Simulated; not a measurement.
# One crystal, many levels of theory: GaN (honeycomb monolayer)

Aim: the gap of GaN (honeycomb monolayer) at several levels of theory on one structure, with the time that each takes.

Program: an electronic-structure code. Level of theory: density functionals, hybrids and G0W0, plane waves, PAW. Results are calculated unless marked as measured.

## (1) Starting point

The cell holds 2 atoms: 1 Ga and 1 N. Cell: a = 3.207 Å, b = 3.207 Å, c = 23.200 Å, α = 90.0°, β = 90.0°, γ = 120.0°. Vacuum lies along c.

The structure was relaxed with PBE-D3(BJ). The runs that relaxed it are not among those shown. The Coulomb interaction is cut off across the vacuum.

The logs state that the PAW files were generated under PBE.

## (2) PBE on the 9×9×1 mesh

Levels along a band path and on the mesh show where this functional puts the band edges.

This step: DFT, PBE, plane waves, PAW; PAW set soft_1.

The input, input.yaml:

```yaml
crystal:
  lattice:
    - [3.2065914218, 0.0, 0.0]
    - [-1.6032957109, 2.7769896309, 0.0]
    - [0.0, 0.0, 23.2]
  atoms:
    - { symbol: Ga, position: [0.3333333333, 0.6666666667, 0.5] }
    - { symbol: "N", position: [0.6666666667, 0.3333333333, 0.5] }
  periodic: [true, true, false]
kpoints:
  mp_grid: { grid: [9, 9, 1] }
  band_path:
    path:
      - [0, 0, 0]
      - [0.5, 0, 0]
      - [0.3333333333333, 0.3333333333333, 0]
      - [0, 0, 0]
    npoints: 10
hamiltonian:
  xc: pbe
  pseudopotentials: { kind: paw, paw: { folder: soft_1 } }
scf:
  occupations: { method: fermi_dirac, width: 0.02 }
  n_extra_bands: 4
output:
  eigenvalues: true
  write_density: true
  write_potential: true
  elf: true
  volumetric_format: npy
```

Started as:

```
dft run input.yaml --threads 4 --pin off --max-ram 17510MiB --backend cpu --events-out ev --progress --plain --runs-dir out
```

Numbers of over 12 decimals in the logs are rounded to 6 here.

The program printed:

```text
scf.n_extra_bands = 4 over 9 filled bands (N_el = 18.0): the run solves 13 bands
Engine: dft, aarch64-unknown-linux-gnu
Pseudopotentials: kind: paw
Pseudopotential: Ga, paw, valence charge 13, recommended cutoff 420 eV (normal), soft_1/Ga.paw
Pseudopotential: N, paw, valence charge 5, recommended cutoff 420 eV (normal), soft_1/N.paw
Functional definition: PBE
  parameter kappa = 0.804
  parameter beta = 0.066725
  exchange = pbe_x(kappa = kappa, mu = beta*pi^2/3)
  correlation = pbe_c(beta = beta)
Crystal: 2 atoms, lattice volume = 206.588 Å³
Basis set: ecut = 420 eV, 4085 PW (Γ)
Bands: 13, of which v1, the nominal top of the filled ones, is band 9 counted from 1 (8 counted from 0)
Symmetry: 12 space group operations
Space group: P-6m2 (ITA 187), of the structure as read, at distance tolerance 5.9e-5 Å
k-points: 12 of 81 (time reversal used)
Non-local potential: Ga, projectors of the file, l = 0: 2, l = 1: 2, l = 2: 3, l = 3: 1
Non-local potential: N, projectors of the file, l = 0: 2, l = 1: 2, l = 2: 1
PAW form: soft (Blöchl's): semilocal exchange-correlation on the pseudo side does not see the compensation charge
PAW one-centre angular grid: Ga, 590 points (default); XC on 64 Gauss nodes
PAW one-centre angular grid: N, 110 points (default); XC on 64 Gauss nodes
Initial density: superposition of atomic densities (neutral atoms: chi_scale 0, normalization atom)
Initial wavefunctions: pseudopotential atomic-orbital guess
Functional: x = pbe(κ = 0.804, μ = 0.219515), c = pbe(β = 0.066725)
SCF iter   1: F=—  HF=-4170.036304 eV  |F-HF|=—  |Δ(HF+E_count)|=         —  Δρ=6.18e-2  dr2=1.02e1  ethr=3.10e-3  ⟨swp⟩=8.3  Hψ=1279  notcnv=0
preconditioner: auto → none  [insulator: Δε(μ)=4.347 eV  Ē_g=16.962 eV  σ=0.020 eV  W_gap=1.00  n_scr=12 (ndim 8)  ℏωp=11.0 eV  f_vac=0.785  D(μ)=0.00/eV (n_scr^D=0)  ε∞_Penn≈1.4]
SCF iter   2: F=—  HF=-4168.235744 eV  |F-HF|=—  |Δ(HF+E_count)|=    1.80e0  Δρ=4.73e-2  dr2=4.02e0  ethr=3.10e-3  ⟨swp⟩=4.2  Hψ=526  notcnv=0
SCF iter   3: F=—  HF=-4167.226125 eV  |F-HF|=—  |Δ(HF+E_count)|=    1.01e0  Δρ=9.69e-3  dr2=1.15e-1  ethr=3.10e-3  ⟨swp⟩=3.0  Hψ=454  notcnv=0
SCF iter   4: F=—  HF=-4167.228035 eV  |F-HF|=—  |Δ(HF+E_count)|=   1.91e-3  Δρ=3.92e-3  dr2=2.84e-2  ethr=6.42e-4  ⟨swp⟩=4.3  Hψ=416  notcnv=0
SCF iter   5: F=—  HF=-4167.213113 eV  |F-HF|=—  |Δ(HF+E_count)|=   1.49e-2  Δρ=1.33e-3  dr2=5.19e-3  ethr=1.58e-4  ⟨swp⟩=3.1  Hψ=366  notcnv=0
SCF iter   6: F=—  HF=-4167.211721 eV  |F-HF|=—  |Δ(HF+E_count)|=   1.39e-3  Δρ=6.66e-4  dr2=1.08e-3  ethr=2.89e-5  ⟨swp⟩=3.2  Hψ=274  notcnv=0
SCF iter   7: F=—  HF=-4167.211431 eV  |F-HF|=—  |Δ(HF+E_count)|=   2.90e-4  Δρ=1.37e-4  dr2=3.87e-5  ethr=5.99e-6  ⟨swp⟩=3.5  Hψ=349  notcnv=0
SCF iter   8: F=—  HF=-4167.211408 eV  |F-HF|=—  |Δ(HF+E_count)|=   2.29e-5  Δρ=1.72e-5  dr2=3.73e-7  ethr=2.15e-7  ⟨swp⟩=3.4  Hψ=309  notcnv=0
SCF iter   9: F=-4167.211408 eV  HF=-4167.211408 eV  |F-HF|=3.77e-8  |Δ(HF+E_count)|=   1.64e-7  Δρ=4.74e-6  dr2=4.20e-8  ethr=5.56e-10  ⟨swp⟩=6.2  Hψ=875  notcnv=0
SCF 1 converged in 9 iterations: F = -4167.211408 eV  dr2 = 4.20e-8
[...]
NSCF: frozen V_eff on 31 k-points
WARN: The output density's exchange-correlation potential varies sharply where the density is thin. Do not read a vacuum level from v_tot or v_xc, or from such a field of the output density. On a cell that repeats whose density bears no net charge and no dipole along the vacuum's axis use v_es (v_loc + v_h of the components); under efield.dipole_correction with no amplitude use v_es + v_field, which holds any externa [...]
SCF converged after 9 iterations
Free energy (F): -4167.211408 eV
Harris-Foulkes:  -4167.211408 eV  (|F-HF|=3.77e-8)
Internal energy: -4167.211408 eV  (E = F + TS)
E sigma→0 (E₀):  -4167.211408 eV
Fermi energy:    -4.192019 eV
--- Per-component energies (eV) ---
  E_band       = -269.224779
  E_kinetic    = 238.440777
  E_local      = -18844.437116  (includes V_loc(G=0)·N_el)
  E_nonlocal   = -55.978670
  E_hartree    = 9477.067404
  E_xc         = -121.274076
  E_vxc        = -129.315216  (∫ρ·V_xc dr)
  E_paw        = -2122.313540  (= ΣΔE_a)
  E_vpaw       = -432.066885  (= ΣTr[D̂ρ^β])
  E_aug_tail   = 0.000673  (compensation charges beyond the density's cutoff)
  E_ewald      = 7261.283140
  E_smearing   = -0.000000  (= −TS)
  E_closure    = 0.000000  (closes the sum)
  Σ components = -4167.211408   (vs F -4167.211408, Δ=0.00e0)
--- Band table (eV; the first three rows and the last of 12) ---
  k-point 0: bands = [... 5 lower, -17.7452, -7.8756, -5.5781, -5.5781, -3.1057, -0.5216 (-0.5253°), -0.1329, 0.6283]
  k-point 1: bands = [... 5 lower, -17.6784, -7.6812, -6.5837, -5.8239, -2.3939, -0.3555 (-0.3580°), 0.1728, 0.8225]
  k-point 2: bands = [... 5 lower, -17.4604, -8.3486, -7.1358, -6.3935, -1.3502, 0.0024 (0.0020°), 0.9465, 1.3664]
  k-point 11: bands = [... 5 lower, -16.2070, -10.8450, -9.5479, -5.2922, -0.2078, 2.1296, 3.5938, 4.0741]
  ° read free of the cell's end (the report's vacuum.weakly_bound_levels)
```

The job ended after 1.8 s (4 threads of Arm Neoverse V2, shared host; peak memory 0.4 GiB).

This step gave:

```yaml
filled_bands: 9
gap: 2.186 eV
valence_top_at: K
conduction_bottom_at: Γ
least_direct_gap: 2.472 eV
cell_height: 23.2 Å
thickness_between_outer_atoms: 0 Å
ionisation_potential_top_face: 5.292 eV
electron_affinity_top_face: 3.106 eV
```

Over mesh and path the gap is 2.186 eV, from k = (0.333, 0.333, 0.000) to k = Γ. The least direct gap found is 2.472 eV, at k = Γ. The program's warnings for this run: xc potential rough in thin density.

## (3) PBE+SOC on the 9×9×1 mesh

This run has two-component orbitals with spin-orbit coupling.

This step: DFT, PBE with spin-orbit coupling, plane waves, PAW; PAW set soft_1.

The input, input.yaml:

```yaml
crystal:
  lattice:
    - [3.2065914218, 0.0, 0.0]
    - [-1.6032957109, 2.7769896309, 0.0]
    - [0.0, 0.0, 23.2]
  atoms:
    - { symbol: Ga, position: [0.3333333333, 0.6666666667, 0.5] }
    - { symbol: "N", position: [0.6666666667, 0.3333333333, 0.5] }
  periodic: [true, true, false]
kpoints:
  mp_grid: { grid: [9, 9, 1] }
  band_path:
    path: [[0.0, 0.0, 0.0], [0.5, 0.0, 0.0], [0.3333333333, 0.3333333333, 0.0]]
    npoints: 1
hamiltonian:
  xc: pbe
  pseudopotentials: { kind: paw_fr, paw: { folder: soft_1 } }
scf:
  occupations: { method: fixed }
  n_extra_bands: 8
magnetization:
  noncollinear: true
  spin_orbit: true
output:
  eigenvalues: true
```

The program printed:

```text
[...]
non-collinear run that drives no moment, with spin-orbit: no starting moment large enough to seed its density (crystal.atoms[].spin), no starting occupations that ask for one, no magnetisation constraint and no magnetic field, so the semilocal B_xc is pinned to zero
Crystal: 2 atoms, lattice volume = 206.588 Å³
Basis set: ecut = 420 eV, 4085 PW (Γ)
Bands: 26, of which v1, the nominal top of the filled ones, is band 18 counted from 1 (17 counted from 0)
Symmetry: 12 space group operations + 12 with time reversal
[...]
k-points: 12 of 81 (time reversal used)
Projection manifold: j_resolved (fully-relativistic pseudo-atomic orbitals)
[...]
Magnetization: |M| = 0.0000 μB,  M = (+0.0000, +0.0000, +0.0000) μB
Absolute magnetization: 0.0000 μB (∫|m|)
  site 0: m = (+0.0000, +0.0000, +0.0000) μB, |m| = 0.0000 μB  (R = 0.76 Å)
  site 1: m = (+0.0000, +0.0000, +0.0000) μB, |m| = 0.0000 μB  (R = 0.76 Å)
Free energy (F): -4167.291901 eV
[...]
Internal energy: -4167.291901 eV  (E = F + TS)
E sigma→0 (E₀):  -4167.291901 eV
Fermi energy:    -5.288481 eV
[...]
--- Band table (eV; the first three rows and the last of 12) ---
  k-point 0: bands = [... 14 lower, -5.5841, -5.5841, -5.5723, -5.5723, -3.1054, -3.1054, -0.5216 (-0.5253°), -0.5216 (-0.5253°), ... 4 higher]
  k-point 1: bands = [... 14 lower, -6.5837, -6.5837, -5.8240, -5.8240, -2.3937, -2.3937, -0.3555 (-0.3580°), -0.3555 (-0.3580°), ... 4 higher]
  k-point 2: bands = [... 14 lower, -7.1364, -7.1364, -6.3935, -6.3935, -1.3502, -1.3502, 0.0023 (0.0019°), 0.0023 (0.0019°), ... 4 higher]
  k-point 11: bands = [... 14 lower, -9.5803, -9.5172, -5.2956, -5.2885, -0.2103, -0.2092, 2.1256, 2.1340, ... 4 higher]
  ° read free of the cell's end (the report's vacuum.weakly_bound_levels)
[key lines of the parts left out:]
SCF converged after 8 iterations
```

The job ended after 5 s (4 threads; peak memory 0.8 GiB; 18 s of CPU time).

Numbers from this step:

| Property | Result |
| --- | --- |
| gap | 2.183 eV |
| valence top at | K |
| conduction bottom at | Γ |
| least direct gap | 2.467 eV |
| cell height | 23.2 Å |
| thickness between outer atoms | 0 Å |
| ionisation potential (top face) | 5.288 eV |
| electron affinity (top face) | 3.105 eV |

Over mesh and listed points the gap is 2.183 eV, from k = (0.333, 0.333, 0.000) to k = Γ. The least direct gap found is 2.467 eV, at k = Γ. PBE+SOC against PBE: 2.183 − 2.186 = −0.003 eV, with the same mesh, set of files (read in its fully relativistic form for the spin-orbit run) and cutoff, and both edges at the same k points. The spin-orbit run sees mesh and listed points alone, so its gap is an upper bound: the coupling can move an edge off these points, the more so as this crystal has no centre of inversion, and the change over the zone, its sign included where it is small, is not known.

## (4) HSE06 on the 6×6×1 mesh

HSE06 mixes in a quarter of exact exchange at short range.

This step: DFT, HSE06, plane waves, PAW; PAW set soft_1.

input.yaml, the sections that differ from step 3:

```yaml
kpoints:
  mp_grid: { grid: [6, 6, 1] }
  band_path:
    path: [[0.0, 0.0, 0.0], [0.5, 0.0, 0.0], [0.3333333333, 0.3333333333, 0.0]]
    npoints: 1
hamiltonian:
  xc: hse06
  pseudopotentials: { kind: paw, paw: { folder: soft_1 } }
scf:
  occupations: { method: fixed }
  n_extra_bands: 4
# crystal, output: as in step 3
# magnetization: removed
```

The program printed:

```text
[...]
davidson cushion auto → on  (no smearing: the cushion is to keep the highest requested band from converging to the state above it; pin scf.eigensolver.cushion to override)
Crystal: 2 atoms, lattice volume = 206.588 Å³
Basis set: ecut = 420 eV, 4085 PW (Γ)
Bands: 13, of which v1, the nominal top of the filled ones, is band 9 counted from 1 (8 counted from 0)
Symmetry: 12 space group operations
[...]
k-points: 7 of 36 (time reversal used)
[...]
--- Band table (eV; the first three rows and the last of 7) ---
  k-point 0: bands = [... 5 lower, -20.2312, -8.7429, -6.2389, -6.2389, -2.5624, -0.3335, 0.0383, 0.7293]
  k-point 1: bands = [... 5 lower, -20.0208, -8.2805, -8.1727, -6.7800, -1.3792, 0.0783, 0.7025, 1.1762]
  k-point 2: bands = [... 5 lower, -19.3609, -11.0090, -7.7206, -7.1353, 0.1360, 0.5178, 2.1191, 2.3842]
  k-point 6: bands = [... 5 lower, -18.4445, -11.7863, -10.4783, -5.9992, 0.4211, 3.0923, 3.9703, 4.6991]
  the weakly bound empty levels are not read free of the cell's end (exact_exchange)
[key lines of the parts left out:]
Free energy (F): -4167.595082 eV
Fermi energy:    -5.999190 eV
```

The job ended after 20 s (4 threads; peak memory 2 GiB).

This step gave:

```yaml
gap: 3.437 eV
valence_top_at: K
conduction_bottom_at: Γ
least_direct_gap: 3.677 eV
ionisation_potential_top_face: 5.999 eV
electron_affinity_top_face: 2.562 eV
exact_exchange_fraction: 0.25
```

Over mesh and listed points the gap is 3.437 eV, from k = (0.333, 0.333, 0.000) to k = Γ. The least direct gap found is 3.677 eV, at k = Γ. HSE06 against PBE: 3.437 − 2.186 = +1.251 eV. The runs also differ in mesh (9×9×1 and 6×6×1), so how much of this comes from the functional alone is not known.

## (5) G0W0@PBE, 6×6×1 mesh, 245 empty bands, screening to 65 eV, PAW set soft_1 files

G0W0 replaces the xc potential by a self-energy built once from the orbitals of the start. Levels are corrected in the window of bands that the input names, at points of the mesh.

This step: G0W0 on PBE, plane waves, PAW; PAW set soft_1.

The input, input.yaml:

```yaml
crystal:
  lattice:
    - [3.2065914218, 0.0, 0.0]
    - [-1.6032957109, 2.7769896309, 0.0]
    - [0.0, 0.0, 23.2]
  atoms:
    - { symbol: Ga, position: [0.3333333333, 0.6666666667, 0.5] }
    - { symbol: "N", position: [0.6666666667, 0.3333333333, 0.5] }
  periodic: [true, true, false]
kpoints:
  mp_grid: { grid: [6, 6, 1] }
hamiltonian:
  xc: pbe
  pseudopotentials: { kind: paw, paw: { folder: soft_1 } }
scf:
  occupations: { method: fixed }
  convergence: { dr2_threshold: 1.0e-10 }
gw:
  n_empty_bands: 245
  ecut_chi: 65.0
  qp_bands: [v2, c2]
  qp_kpoints: band_edges
  screening: { model: contour_deformation }
```

The program printed:

```text
[...]
Crystal: 2 atoms, lattice volume = 206.588 Å³
Basis set: ecut = 420 eV, 4085 PW (Γ)
Bands: 13, of which v1, the nominal top of the filled ones, is band 9 counted from 1 (8 counted from 0)
Symmetry: 12 space group operations
[...]
k-points: 7 of 36 (time reversal used)
[...]
5    11      0.9468    -8.4488    -3.6581   -13.3892  0.7668     2.2938     2.2292  root
     6     8     -9.5425   -20.1224     3.8321   -15.2756  0.6998   -10.6085   -10.5571  root
     6     9     -5.2870   -21.1011     3.1310   -17.1124  0.7339    -6.1680    -6.1447  root
     6    10     -0.2061    -5.2417    -3.4734    -9.6645  0.7885     0.7716     0.7434  root
     6    11      2.1340    -9.4711    -4.3544   -15.2785  0.7390     3.7297     3.5870  root ?
[key lines of the parts left out:]
SCF converged after 11 iterations
Free energy (F): -4167.207584 eV
Fermi energy:    -5.287048 eV
```

The job ended after 30 s (4 threads; peak memory 1.5 GiB).

Numbers from this step:

```yaml
bands_summed: 254
plane_waves_in_the_screening_matrix: 235
g0w0_gap_over_the_corrected_points: 4.096 eV
k_of_the_valence_top: 0.3333, 0.3333, 0
k_of_the_conduction_bottom: 0, 0, 0
starting_gap_on_the_mesh: 2.185 eV
z_at_the_valence_top: 0.7339
z_at_the_conduction_bottom: 0.8033
least_direct_g0w0_gap_over_the_corrected_points: 4.366 eV
```

Over all 7 irreducible mesh points the G0W0 gap is 4.096 eV, from k = (0.333, 0.333, 0.000) to k = Γ. The PBE gap of this run on the mesh is 2.185 eV. The two states that bound the G0W0 gap lie that far apart at the start, so the correction of the gap is 4.096 − 2.185 = +1.911 eV. The program marks 1 of the 28 corrected levels as in doubt (energies apart), neither edge state among them.

## (6) The ladder

Each gap is the least one over the points named; times are wall times on shared hosts, not benchmarks. A G0W0 time includes the run's own self-consistent start. Runs with listed points see these and the mesh alone, so an edge that moves elsewhere is missed. Rows marked * are further runs, not shown as steps, whose inputs differ from the G0W0 step on the same start in the columns given; solver thresholds can differ too.

```
    level   mesh       files, cutoff  bands summed, screening                         points  gap (eV)            valence top  conduction bottom  least direct gap (eV)   time
      PBE  9×9×1  soft_1 PAW, 420 eV                        -                  mesh and path     2.186  (0.333, 0.333, 0.000)                  Γ                  2.472  1.8 s
  PBE+SOC  9×9×1  soft_1 PAW, 420 eV                        -         mesh and listed points     2.183  (0.333, 0.333, 0.000)                  Γ                  2.467    5 s
    HSE06  6×6×1  soft_1 PAW, 420 eV                        -         mesh and listed points     3.437  (0.333, 0.333, 0.000)                  Γ                  3.677   20 s
G0W0@PBE*  6×6×1  soft_1 PAW, 420 eV               110, 36 eV  all 7 irreducible mesh points     3.994  (0.333, 0.333, 0.000)                  Γ                  4.240  8.1 s
 G0W0@PBE  6×6×1  soft_1 PAW, 420 eV               254, 65 eV  all 7 irreducible mesh points     4.096  (0.333, 0.333, 0.000)                  Γ                  4.366   30 s
```

## (7) Results

| Property | Result |
| --- | --- |
| PBE, over mesh and path | 2.186 eV |
| PBE+SOC, over mesh and listed points | 2.183 eV |
| HSE06, over mesh and listed points | 3.437 eV |
| G0W0@PBE (254 bands, 6×6×1), over all 7 irreducible mesh points | 4.096 eV |
| known limits | finite bands, screening cutoff and k mesh; no spin-orbit coupling in G0W0; d shells not analysed; screening cutoff under 40 eV in some runs |

The rows run from 2.183 eV (PBE+SOC) to 4.096 eV (G0W0@PBE (254 bands, 6×6×1)). They differ in mesh, bands and screening cutoff of G0W0 and the points over which the gap was sought as well as in level, so only pairs that share these are like for like. PBE+SOC against PBE: 2.183 − 2.186 = −0.003 eV, with the same mesh, set of files (read in its fully relativistic form for the spin-orbit run) and cutoff, and both edges at the same k points. The spin-orbit run sees mesh and listed points alone, so its gap is an upper bound: the coupling can move an edge off these points, the more so as this crystal has no centre of inversion, and the change over the zone, its sign included where it is small, is not known. G0W0@PBE (254 bands, 6×6×1) moves the gap of its own start on the mesh by 4.096 − 2.185 = +1.911 eV, between the same two levels. Both edges that PBE shows over mesh and path lie at k points where levels were corrected. Levels at other points were not corrected, so a lower G0W0 gap elsewhere in the zone is not ruled out. What spin-orbit coupling does to the G0W0 levels was not computed, so no sum with the G0W0 gap is formed. For G0W0@PBE: from 110 bands and 36 eV to 254 bands and 65 eV the gap moves by 4.096 − 3.994 = +0.102 eV; bands and screening cutoff rise together, so their parts are not told apart. Two runs can't test a law of convergence, so the limit is not known. For G0W0@PBE (254 bands, 6×6×1): the program marks 1 of the 28 corrected levels as in doubt (energies apart), neither edge state among them. The G0W0 runs are scalar-relativistic. One-shot GW is known to converge slowly in bands for compounds with shallow d shells. The cell holds Ga; the filling of the d shell and its place against the gap were not analysed here. No pair of G0W0 runs that differ in the mesh alone is shown (6×6×1 is a supercell whose nearest images lie 19 Å apart), so the error from the mesh is not known here. G0W0 is shown with one set of atomic data (soft_1 PAW), so the error from the files is not known here. A screening cutoff under 40 eV is crude: G0W0@PBE with 110 bands at 36 eV.

[Paths, hosts, dates, memory and timing lines, banners, echoed tables and standing remarks are left out of the program output.]

[Logs are printed without paths, hosts, clocks, repeated set-up lines and the standing remarks that a program may print on its own settings, such as how far it seeks lower states.]

[Runs of the session that timed out or met a known fault of the program may be left out.]

[Cells called generated may have been cut or substituted from an entry of the Crystallography Open Database or the Materials Project.]

[Hosts, paths, dates, database ids (printed as entryN), source tags and the programs' standing remarks are cut or masked in the printed files.]
